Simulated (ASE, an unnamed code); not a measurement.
**How settings change the result for Σ9 (114)[1-10] symmetric tilt boundary in a ScS-YS solid solution (72 atoms)**

Aim: see how far forces, energy and pressure of Σ9 (114)[1-10] symmetric tilt boundary in a ScS-YS solid solution (72 atoms) move when the settings change, and what each change costs. A setting counts as converged where the r.m.s. difference of forces stays under 1 % of the r.m.s. force.

Method: Kohn-Sham DFT, PBE, PAW (set soft_2), plane waves, in the unnamed code.

## (1) The starting structure

The cell holds 72 atoms: 26 Sc, 36 S and 10 Y. Cell: a = 3.716 Å, b = 15.765 Å, c = 24.155 Å, α = 90.0°, β = 90.0°, γ = 90.0°. It derives from ScS and YS. Rock-salt ScS lattice (a = 5.255 Å, the value set for the mixture); two grains mirrored in (114), tilt axis [1-10], misorientation 38.94 deg; 1 x 1 boundary periods, 1 lattice periods a grain, two boundaries a cell, upper grain shifted by [0, 0.586] of the boundary cell and opened by 0.93 Å, no atom removed; 10 of 36 Sc sites given to Y at random (lattice constant by Vegard's rule between ScS and YS); not relaxed, displaced by a Gaussian of 0.02 Å. Regions: lower grain, 36 atoms (16 Sc, 18 S and 2 Y); upper grain, 36 atoms (10 Sc, 18 S and 8 Y).

As a file:

```cif
data_structure
_symmetry_space_group_name_H-M 'P 1'
_symmetry_Int_Tables_number 1
_cell_length_a 3.7159
_cell_length_b 15.7650
_cell_length_c 24.1551
_cell_angle_alpha 90.000
_cell_angle_beta 90.000
_cell_angle_gamma 90.000
_cell_volume 1415.01
loop_
_atom_site_label
_atom_site_type_symbol
_atom_site_fract_x
_atom_site_fract_y
_atom_site_fract_z
_atom_site_occupancy
Sc1 Sc 0.49379 0.61117 0.02527 1
S2 S 0.00252 0.72144 0.05185 1
Sc3 Sc 0.50916 0.83262 0.07667 1
S4 S 0.99831 0.94468 0.10190 1
Sc5 Sc 0.00074 0.99996 0.00025 1
S6 S 0.50326 0.11218 0.02489 1
Sc7 Sc 0.99521 0.22315 0.05123 1
S8 S 0.50025 0.33300 0.07606 1
Y9 Y 0.01207 0.44546 0.10192 1
S10 S 0.49688 0.55564 0.12785 1
Sc11 Sc 0.99294 0.66760 0.15313 1
S12 S 0.50039 0.77752 0.17990 1
Sc13 Sc 0.00387 0.88857 0.20433 1
S14 S 0.51069 0.99845 0.23067 1
Sc15 Sc 0.49758 0.05527 0.12834 1
S16 S 0.98938 0.16791 0.15453 1
Sc17 Sc 0.49897 0.27719 0.17923 1
S18 S 0.00640 0.38957 0.20525 1
Sc19 Sc 0.50377 0.49793 0.23018 1
S20 S 0.99932 0.61120 0.25626 1
Y21 Y 0.49692 0.72191 0.28300 1
S22 S 0.99374 0.83357 0.30747 1
Sc23 Sc 0.49834 0.94390 0.33275 1
S24 S 0.00940 0.05804 0.35968 1
Sc25 Sc 0.99938 0.10968 0.25726 1
S26 S 0.49762 0.22306 0.28157 1
Sc27 Sc 0.98791 0.33584 0.30714 1
S28 S 0.49486 0.44328 0.33351 1
Sc29 Sc 0.00323 0.55513 0.35801 1
S30 S 0.49813 0.66557 0.38453 1
Sc31 Sc 0.00356 0.77785 0.41046 1
S32 S 0.49340 0.88922 0.43555 1
Sc33 Sc 0.49813 0.16591 0.38474 1
S34 S 0.99718 0.27758 0.41099 1
Sc35 Sc 0.50326 0.38895 0.43725 1
S36 S 0.00058 0.49960 0.00094 1
Sc37 Sc 0.50088 0.19680 0.93606 1
S38 S 0.99959 0.30729 0.91203 1
Y39 Y 0.49780 0.41853 0.88388 1
S40 S 0.00191 0.53146 0.85817 1
Sc41 Sc 0.99403 0.58613 0.49965 1
S42 S 0.50337 0.69613 0.93608 1
Sc43 Sc 0.00173 0.80647 0.91052 1
S44 S 0.49889 0.91987 0.88369 1
Y45 Y 0.99164 0.03055 0.85774 1
S46 S 0.50067 0.14051 0.83290 1
Sc47 Sc 0.00516 0.25435 0.80710 1
S48 S 0.48905 0.36260 0.78159 1
Y49 Y 0.00179 0.47503 0.75685 1
S50 S 0.49448 0.58882 0.73151 1
Y51 Y 0.50263 0.64074 0.83347 1
S52 S 0.00085 0.75108 0.80740 1
Y53 Y 0.50674 0.86598 0.78173 1
S54 S 0.01313 0.97327 0.75639 1
Sc55 Sc 0.50622 0.08549 0.73067 1
S56 S 0.99070 0.19835 0.70417 1
Y57 Y 0.50547 0.30920 0.68053 1
S58 S 0.99644 0.42003 0.65432 1
Sc59 Sc 0.49756 0.53167 0.62902 1
S60 S 0.99684 0.64079 0.60256 1
Sc61 Sc 0.99775 0.69668 0.70461 1
S62 S 0.50402 0.80840 0.67741 1
Sc63 Sc 0.99769 0.91973 0.65408 1
S64 S 0.49137 0.02965 0.62910 1
Y65 Y 0.99354 0.13930 0.60243 1
S66 S 0.50510 0.25312 0.57695 1
Sc67 Sc 0.99284 0.36058 0.55129 1
S68 S 0.49486 0.47397 0.52621 1
Sc69 Sc 0.50468 0.75369 0.57552 1
S70 S 0.99141 0.86291 0.55105 1
Y71 Y 0.49914 0.97244 0.52500 1
S72 S 0.00606 0.08623 0.50068 1
```

Limits known from the start: The cell is under 6 Å thick along one periodic direction, so every atom has periodic images of itself close by, which move with it. The host structure and its lattice constant were typed by rule, without a check against the phase diagram.

## (2) Plane-wave single point

The first run fixes the reference, at a cutoff of 420 eV.

input.yaml

```yaml
crystal:
  lattice:
    - [3.71585, 0.0, 0.0]
    - [0.0, 15.765, 0.0]
    - [0.0, 0.0, 24.15508]
  atoms:
    - { symbol: Sc, position: [0.49379, 0.61117, 0.02527] }
    - { symbol: S, position: [0.00252, 0.72144, 0.05185] }
    - { symbol: Sc, position: [0.50916, 0.83262, 0.07667] }
    - { symbol: S, position: [0.99831, 0.94468, 0.1019] }
    [... 62 atom lines left out ...]
    - { symbol: Sc, position: [0.99284, 0.36058, 0.55129] }
    - { symbol: S, position: [0.49486, 0.47397, 0.52621] }
    - { symbol: Sc, position: [0.50468, 0.75369, 0.57552] }
    - { symbol: S, position: [0.99141, 0.86291, 0.55105] }
    - { symbol: "Y", position: [0.49914, 0.97244, 0.525] }
    - { symbol: S, position: [0.00606, 0.08623, 0.50068] }
kpoints:
  mp_grid: { grid: [4, 1, 1] }
hamiltonian:
  xc: pbe
scf:
  occupations: { method: gaussian, width: 0.025 }
output:
  forces: true
  stress: true
  populations: true
  dos:
    method: { smearing: { sigma: 0.15 } }
    de: 0.1
    projected:
      site_lists:
        S: [S]
        Sc: [Sc]
        "Y": ["Y"]
        lower_grain: [0, 1, 2, 3, 4, 5, 6, 7, 8, 9, 10, 11, 12, 13, 14, 15, 16, 17, 18, 19, 20, 21, 22, 23, 24, 25, 26, 27, 28, 29, 30, 31, 32, 33, 34, 35]
        upper_grain: [36, 37, 38, 39, 40, 41, 42, 43, 44, 45, 46, 47, 48, 49, 50, 51, 52, 53, 54, 55, 56, 57, 58, 59, 60, 61, 62, 63, 64, 65, 66, 67, 68, 69, 70, 71]
  eigenvalues: true
  write_density: true
  write_potential: true
  volumetric_format: npy
  elf: true
```

Command:

```
dft run input.yaml --threads 4 --pin off --max-ram 8192MiB --backend cpu --events-out ev --progress --plain --runs-dir out
```

Numbers of over 12 decimals in the logs are rounded to 6 here.

The log of the run:

```text
Engine: dft, x86_64-unknown-linux-gnu
Pseudopotentials: kind: paw
Pseudopotential: Sc, paw, valence charge 11, recommended cutoff 420 eV (normal), Sc.paw
Pseudopotential: S, paw, valence charge 6, recommended cutoff 420 eV (normal), S.paw
Pseudopotential: Y, paw, valence charge 11, recommended cutoff 420 eV (normal), Y.paw
Functional definition: PBE
  parameter kappa = 0.804
  parameter beta = 0.066725
  exchange = pbe_x(kappa = kappa, mu = beta*pi^2/3)
  correlation = pbe_c(beta = beta)
Crystal: 72 atoms, lattice volume = 1415.014 Å³
Basis set: ecut = 420 eV, 27621 PW (Γ), exchange–correlation on 50×216×324 points (8 copies of the dense FFT grid, shifted against one another)
Bands: 378, of which v1, the nominal top of the filled ones, is band 306 counted from 1 (305 counted from 0)
Symmetry: 1 space group operations
Space group: P1 (ITA 1), of the structure as read, at distance tolerance 1.1e-4 Å
k-points: 3 of 4 (time reversal used)
Non-local potential: Sc, projectors of the file, l = 0: 3, l = 1: 2, l = 2: 3, l = 3: 1
Non-local potential: S, projectors of the file, l = 0: 2, l = 1: 2, l = 2: 2
Non-local potential: Y, projectors of the file, l = 0: 3, l = 1: 2, l = 2: 2, l = 3: 1
PAW form: soft (Blöchl's): semilocal exchange-correlation on the pseudo side does not see the compensation charge
PAW one-centre angular grid: Sc, 590 points (default); XC on 64 Gauss nodes
PAW one-centre angular grid: S, 110 points (default); XC on 64 Gauss nodes
PAW one-centre angular grid: Y, 590 points (default); XC on 64 Gauss nodes
Initial density: superposition of atomic densities (neutral atoms: chi_scale 0, normalization atom), corrected by the library's trained network
Initial wavefunctions: pseudopotential atomic-orbital guess
Functional: x = pbe(κ = 0.804, μ = 0.219515), c = pbe(β = 0.066725)
SCF iter   1: F=—  HF=-126620.454732 eV  |F-HF|=—  |Δ(HF+E_count)|=         —  Δρ=3.69e-3  dr2=1.12e0  ethr=1.77e-3  ⟨swp⟩=7.7  Hψ=4738  notcnv=0  defer=31
preconditioner: auto → Kerker (q_TF=auto, 2.373 Å⁻¹)  [metal: Δε(μ)=0.024 eV  Ē_g=7.634 eV  σ=0.025 eV  W_gap=0.49  n_scr=330 (ndim 8)  ℏωp=17.8 eV  f_vac=0.004  D(μ)=40.54/eV (n_scr^D=288)]
SCF iter   2: F=—  HF=-126620.396788 eV  |F-HF|=—  |Δ(HF+E_count)|=   5.79e-2  Δρ=1.86e-3  dr2=3.50e-1  ethr=1.83e-4  ⟨swp⟩=2.0  Hψ=1317  notcnv=0  defer=126
SCF iter   3: F=—  HF=-126620.380158 eV  |F-HF|=—  |Δ(HF+E_count)|=   1.66e-2  Δρ=4.79e-4  dr2=3.67e-2  ethr=5.73e-5  ⟨swp⟩=2.0  Hψ=1057  notcnv=0  defer=170
SCF iter   4: F=—  HF=-126620.377446 eV  |F-HF|=—  |Δ(HF+E_count)|=   2.71e-3  Δρ=1.94e-4  dr2=6.76e-3  ethr=6.00e-6  ⟨swp⟩=2.0  Hψ=1049  notcnv=0  defer=170
SCF iter   5: F=—  HF=-126620.376897 eV  |F-HF|=—  |Δ(HF+E_count)|=   5.49e-4  Δρ=9.22e-5  dr2=1.40e-3  ethr=1.10e-6  ⟨swp⟩=2.0  Hψ=1071  notcnv=0  defer=170
SCF iter   6: F=—  HF=-126620.376798 eV  |F-HF|=—  |Δ(HF+E_count)|=   9.90e-5  Δρ=4.01e-5  dr2=2.14e-4  ethr=2.28e-7  ⟨swp⟩=2.0  Hψ=1106  notcnv=0  defer=170
SCF iter   7: F=—  HF=-126620.376774 eV  |F-HF|=—  |Δ(HF+E_count)|=   2.37e-5  Δρ=1.77e-5  dr2=2.67e-5  ethr=3.49e-8  ⟨swp⟩=2.0  Hψ=1147  notcnv=0  defer=170
SCF iter   8: F=—  HF=-126620.377470 eV  |F-HF|=—  |Δ(HF+E_count)|=   6.96e-4  Δρ=6.99e-6  dr2=3.84e-6  ethr=4.36e-9  ⟨swp⟩=2.0  Hψ=1446  notcnv=0  defer=170
SCF iter   9: F=—  HF=-126620.377470 eV  |F-HF|=—  |Δ(HF+E_count)|=   1.54e-7  Δρ=2.54e-6  dr2=7.70e-7  ethr=6.27e-10  ⟨swp⟩=2.0  Hψ=1160  notcnv=0  defer=170
SCF iter  10: F=—  HF=-126620.377470 eV  |F-HF|=—  |Δ(HF+E_count)|=   2.42e-8  Δρ=1.09e-6  dr2=1.43e-7  ethr=1.26e-10  ⟨swp⟩=2.0  Hψ=1115  notcnv=0  defer=170
SCF iter  11: F=-126620.377470 eV  HF=-126620.377470 eV  |F-HF|=1.97e-8  |Δ(HF+E_count)|=   2.49e-9  Δρ=5.08e-7  dr2=2.58e-8  ethr=1.63e-11  ⟨swp⟩=19.0  Hψ=7646  notcnv=0
SCF 1 converged in 11 iterations: F = -126620.377470 eV  dr2 = 2.58e-8
  greatest PAW one-centre occupation: 0.998 electrons in one spin orbital (limit 2), on the Sc atom at site 0 (counted from 0), in its partial waves of l = 0
SCF converged after 11 iterations
Free energy (F): -126620.377470 eV
Harris-Foulkes:  -126620.377470 eV  (|F-HF|=1.97e-8)
Internal energy: -126620.365370 eV  (E = F + TS)
E sigma→0 (E₀):  -126620.371420 eV
Entropy (-TS):   -0.012101 eV (-0.168 meV/atom)
Fermi energy:    11.160873 eV
--- Per-component energies (eV) ---
  E_band       = -4691.532719
  E_kinetic    = 13854.523031
  E_local      = -33339.862505  (includes V_loc(G=0)·N_el)
  E_nonlocal   = 3657.597864
  E_hartree    = 11746.165397
  E_xc         = -8034.412371
  E_vxc        = -8622.414066  (∫ρ·V_xc dr)
  E_paw        = -74712.212040  (= ΣΔE_a)
  E_vpaw       = -3733.709956  (= ΣTr[D̂ρ^β])
  E_aug_tail   = 0.000326  (compensation charges beyond the density's cutoff)
  E_ewald      = -39792.165071
  E_smearing   = -0.012101  (= −TS)
  E_closure    = -0.000000  (closes the sum)
  Σ components = -126620.377470   (vs F -126620.377470, Δ=0.00e0)
--- Forces (eV/Å), atoms counted from 1 ---
  atom   1  Sc     0.12672443    -0.35073878    -0.12019578
  atom   2  S     -0.03729138     0.18527517     0.21702426
  atom   3  Sc    -0.16128022    -0.11025546     0.06928590
  atom   4  S      0.11205451    -0.09592796    -0.10387814
  atom   5  Sc     0.05422480     0.48493298     0.27667608
  atom   6  S     -0.14529584    -0.19783448     0.26505425
  atom   7  Sc     0.12778045    -0.39380230     0.57712774
  atom   8  S      0.13401775    -0.89928800    -0.38915263
  atom   9  Y     -0.50905999    -0.36672638    -0.26848619
  atom  10  S      0.30360752     1.23418684     0.48340309
  atom  11  Sc     0.11068039    -0.15166500     0.15255071
  atom  12  S     -0.02480003     0.38750107    -1.00657069
  atom  13  Sc     0.03175141     0.18915962     0.01557480
  atom  14  S     -0.26966831     0.20173861    -0.04227710
[...]
atom  71  Y     -0.06704080     1.07965634    -0.07296148
  atom  72  S     -0.13972314     0.22450770    -0.71676929
  max |Σ_I F_I| component: 4.45e-5 eV/Å
--- Stress (GPa, compression-positive) ---
        1.817657      -0.064367       0.037913
       -0.064367       1.901346       0.029632
        0.037913       0.029632       3.228990
  P = ⅓ Tr σ = 2.3160 GPa (23.160 kbar)
--- Band table (eV) ---
  k-point 0: bands = ["-39.6757", "-39.4675", "-39.4145", "-39.3979", [... 362 levels ...], "12.5995", "12.6060", "12.6112", "12.6346", "12.6423", "12.6487", "12.6798", "12.7024", "12.7152", "12.7556", "12.7601", "12.7858"]
  k-point 1: bands = ["-39.6736", "-39.4654", "-39.4124", "-39.3958", [... 362 levels ...], "12.7992", "12.8330", "12.8391", "12.8506", "12.8751", "12.8807", "12.9118", "12.9284", "12.9479", "12.9579", "12.9741", "12.9936"]
  k-point 2: bands = ["-39.6715", "-39.4633", "-39.4103", "-39.3938", [... 362 levels ...], "13.0575", "13.0713", "13.0809", "13.0972", "13.1036", "13.1062", "13.1143", "13.1174", "13.1226", "13.1491", "13.1572", "13.1629"]
--- Löwdin populations: 72 sites ---
  site symbol       q [e]
     0     Sc     10.2485
     1      S      6.4780
     2     Sc     10.4480
[...]
71      S      6.4382
  spilling = 0.006435 (of n_electrons = 612.000000)
```

The job ended after 36 s (4 threads of AMD EPYC 9R45, shared host; peak memory 4.4 GiB; 2.3 min of CPU time).

The column dr2 measures how far the density is from self-consistency, as an energy; F and HF (Harris–Foulkes) agree once it is small.

The program notes that it cut back its work space to fit the memory limit.

The run gave:

```
free energy                             : -126620.3775 eV
free energy per atom                    : -1758.6164 eV/atom
SCF cycles                              : 11
pressure                                : 2.316 GPa
r.m.s. force component                  : 0.4971 eV/Å
longest force                           : 2.215 eV/Å
Fermi energy                            : 11.16 eV
levels partly filled by over 2 per cent : 4
spilling of the projection              : 0.006435
```

The r.m.s. force component of 0.50 eV/Å and the pressure of 2.3 GPa set the scale for the differences below.

## (3) Cutoff 350 eV

The basis is cut, and this run measures the price in accuracy. It goes from 420 to 350 eV.

input.yaml: that of step 2 with these lines changed.

```diff
@@ -18,3 +18,3 @@
   dos:
-    method: { smearing: { sigma: 0.15 } }
+    method: { smearing: { sigma: 0.1 } }
     de: 0.1
@@ -28,5 +28,3 @@
   eigenvalues: true
-  write_density: true
-  write_potential: true
-  volumetric_format: npy
-  elf: true
+basis:
+  ecutwfc: "350 eV"
```

The log of the run:

```text
Warning: basis.ecutwfc = 350 eV is below the records' recommended 420 eV, and the density's cutoff is lower with it unless basis.ecutrho_ratio is high enough to keep the records' density cutoff: compare with a run at a higher cutoff
[...]
Crystal: 72 atoms, lattice volume = 1415.014 Å³
Basis set: ecut = 350 eV, 21123 PW (Γ), exchange–correlation on 48×200×300 points (8 copies of the dense FFT grid, shifted against one another)
Bands: 378, of which v1, the nominal top of the filled ones, is band 306 counted from 1 (305 counted from 0)
Symmetry: 1 space group operations
[...]
k-points: 3 of 4 (time reversal used)
[...]
SCF iter   1: F=—  HF=-126620.383577 eV  |F-HF|=—  |Δ(HF+E_count)|=         —  Δρ=3.68e-3  dr2=1.12e0  ethr=1.77e-3  ⟨swp⟩=7.3  Hψ=4592  notcnv=0  defer=48
[...]
SCF iter  10: F=—  HF=-126620.303401 eV  |F-HF|=—  |Δ(HF+E_count)|=   2.34e-8  Δρ=1.09e-6  dr2=1.47e-7  ethr=1.19e-10  ⟨swp⟩=2.0  Hψ=1115  notcnv=0  defer=170
SCF iter  11: F=-126620.303401 eV  HF=-126620.303401 eV  |F-HF|=1.75e-8  |Δ(HF+E_count)|=   2.43e-9  Δρ=5.01e-7  dr2=2.33e-8  ethr=1.63e-11  ⟨swp⟩=14.0  Hψ=4577  notcnv=0
SCF 1 converged in 11 iterations: F = -126620.303401 eV  dr2 = 2.33e-8
[...]
SCF converged after 11 iterations
Free energy (F): -126620.303401 eV
[...]
Internal energy: -126620.291304 eV  (E = F + TS)
E sigma→0 (E₀):  -126620.297352 eV
Entropy (-TS):   -0.012096 eV (-0.168 meV/atom)
Fermi energy:    11.161289 eV
[...]
Σ components = -126620.303401   (vs F -126620.303401, Δ=0.00e0)
--- Forces (eV/Å), atoms counted from 1 ---
  atom   1  Sc     0.12665313    -0.35078607    -0.12055452
  atom   2  S     -0.03727974     0.18528406     0.21750411
  atom   3  Sc    -0.16121352    -0.11021636     0.06882895
  atom   4  S      0.11208406    -0.09585523    -0.10357953
[...]
atom  72  S     -0.13973658     0.22450807    -0.71648460
  max |Σ_I F_I| component: 1.96e-5 eV/Å
--- Stress (GPa, compression-positive) ---
        1.821050      -0.064376       0.037932
       -0.064376       1.902352       0.029653
        0.037932       0.029653       3.232199
  P = ⅓ Tr σ = 2.3185 GPa (23.185 kbar)
--- Band table (eV) ---
[...]
--- Löwdin populations: 72 sites ---
  site symbol       q [e]
     0     Sc     10.2486
     1      S      6.4780
     2     Sc     10.4480
[...]
71      S      6.4382
  spilling = 0.006430 (of n_electrons = 612.000000)
```

It took 26 s on 4 threads; peak memory 4.3 GiB; 99 s of CPU time.

The program notes that the cutoff lies under the one recommended for these potentials.

Forces differ from the reference by 0.18 meV/Å r.m.s., 0.036 % of their size, well within a tolerance of 1 %; the energy by +1.0 meV/atom.

## (4) Support functions medium

The cell is solved in localised support functions. The level medium gives here a grid of 18×72×108 points and a radius of 4.02 Å.

This step: Kohn-Sham DFT, PBE, PAW (set soft_2), localised support functions (medium) (unnamed code).

input.yaml, the sections that differ from step 3:

```yaml
scf:
  occupations: { method: gaussian, width: 0.025 }
  eigensolver: { kind: { support_functions: { accuracy: medium } } }
  mixing: { beta: 0.2 }
  max_iter: 150
output:
  forces: true
  stress: true
# crystal, kpoints, hamiltonian: as in step 3
# basis: removed
```

The log of the run:

```text
Warning: scf.eigensolver.kind.support_functions: disabling space-group detection — the functions' gradient is summed over unrotated k-points, so no spatial operation reduces the k-mesh or symmetrises the density; time reversal is kept, so that k and −k are solved as one point where they differ and the mesh holds both, and exact exchange and, on two spinor components, a DFT+U term hold to it where the run has them: [...]
settings of this run that can trade accuracy for cost: scf.eigensolver.kind.support_functions [...]
[...]
Crystal: 72 atoms, lattice volume = 1415.014 Å³
Basis set: ecut = 420 eV, 27621 PW (Γ), exchange–correlation on 50×216×324 points (8 copies of the dense FFT grid, shifted against one another)
Bands: 368, of which v1, the nominal top of the filled ones, is band 306 counted from 1 (305 counted from 0)
Symmetry: 1 space group operations
k-points: 3 of 4 (time reversal used)
[...]
Eigensolver: Support functions (medium, 18×72×108 points, laid for a spacing of at most 0.246777 Å, radius 4.022510 Å, 3 species' potentials softened for the grid, 3 wholly corrected for its errors in the mean over positions, 3 with the egg-box correction, energy correction by stochastic trace)
[...]
SCF iter   1: F=—  HF=-126628.780807 eV  |F-HF|=—  |Δ(HF+E_count)|=         —  Δρ=6.08e-2  dr2=9.18e2  ethr=1.00e-1
[...]
SCF iter  28: F=—  HF=-126620.378303 eV  |F-HF|=—  |Δ(HF+E_count)|=   1.66e-3  Δρ=9.92e-6  dr2=2.44e-6  ethr=1.41e-9  κ⁻¹=4.1e-5(r=7)
SCF iter  29: F=-126620.379729 eV  HF=-126620.379729 eV  |F-HF|=1.10e-7  |Δ(HF+E_count)|=   1.43e-3  Δρ=6.69e-6  dr2=9.26e-7  ethr=3.99e-10
SCF 1 converged in 29 iterations: F = -126620.406985 eV  dr2 = 9.26e-7
[...]
SCF converged after 29 iterations
Stability not checked: this state was not tested for a lower state beside it, because the mixer in use, unlike msr1, does not test its closes by its own steps (another_mixer; see scf.mixing.algorithm and scf.lower_state_search)
Free energy (F): -126620.406985 eV
[...]
Internal energy: -126620.395009 eV  (E = F + TS)
E sigma→0 (E₀):  -126620.400997 eV
Entropy (-TS):   -0.011976 eV (-0.166 meV/atom)
Fermi energy:    11.161304 eV
[...]
Σ components = -126620.406985   (vs F -126620.406985, Δ=0.00e0)
--- Forces (eV/Å), atoms counted from 1 ---
  atom   1  Sc     0.12672106    -0.35085027    -0.12114097
  atom   2  S     -0.03730021     0.18492899     0.21700183
  atom   3  Sc    -0.16121643    -0.11111052     0.06980614
  atom   4  S      0.11194768    -0.09604401    -0.10383103
[...]
atom  72  S     -0.13956853     0.22415750    -0.71686331
  max |Σ_I F_I| component: 3.47e-3 eV/Å
--- Stress (GPa, compression-positive) ---
        1.819774      -0.064349       0.037800
       -0.064349       1.903999       0.029753
        0.037800       0.029753       3.228657
  P = ⅓ Tr σ = 2.3175 GPa (23.175 kbar)
--- Band table (eV) ---
[...]
guard bands above this table: 53 of the run's 368 bands (output.publish_guard_bands: true publishes all)
[...]
```

Wall time 1.9 min (4 threads); peak memory 2.8 GiB.

The program notes that the band table was not solved further than the SCF left it and it switched symmetry off.

Keys that differ from the reference: support_functions.accuracy = "medium", scf.max_iter = 150 and scf.mixing.beta = 0.2.

Forces differ from the reference by 0.54 meV/Å r.m.s., 0.11 % of their size, well within a tolerance of 1 %; the energy by -0.41 meV/atom. It took 1.9 min and 29 cycles; the reference's time can't be set against it, since the two runs asked for unlike analyses.

[end of part 1 of 3]

[Logs are printed without paths, hosts, clocks, repeated set-up lines and the standing remarks that a program may print on its own settings, such as how far it seeks lower states.]

[Hosts, paths, dates, database ids (printed as entryN), source tags and the programs' standing remarks are cut or masked in the printed files.]
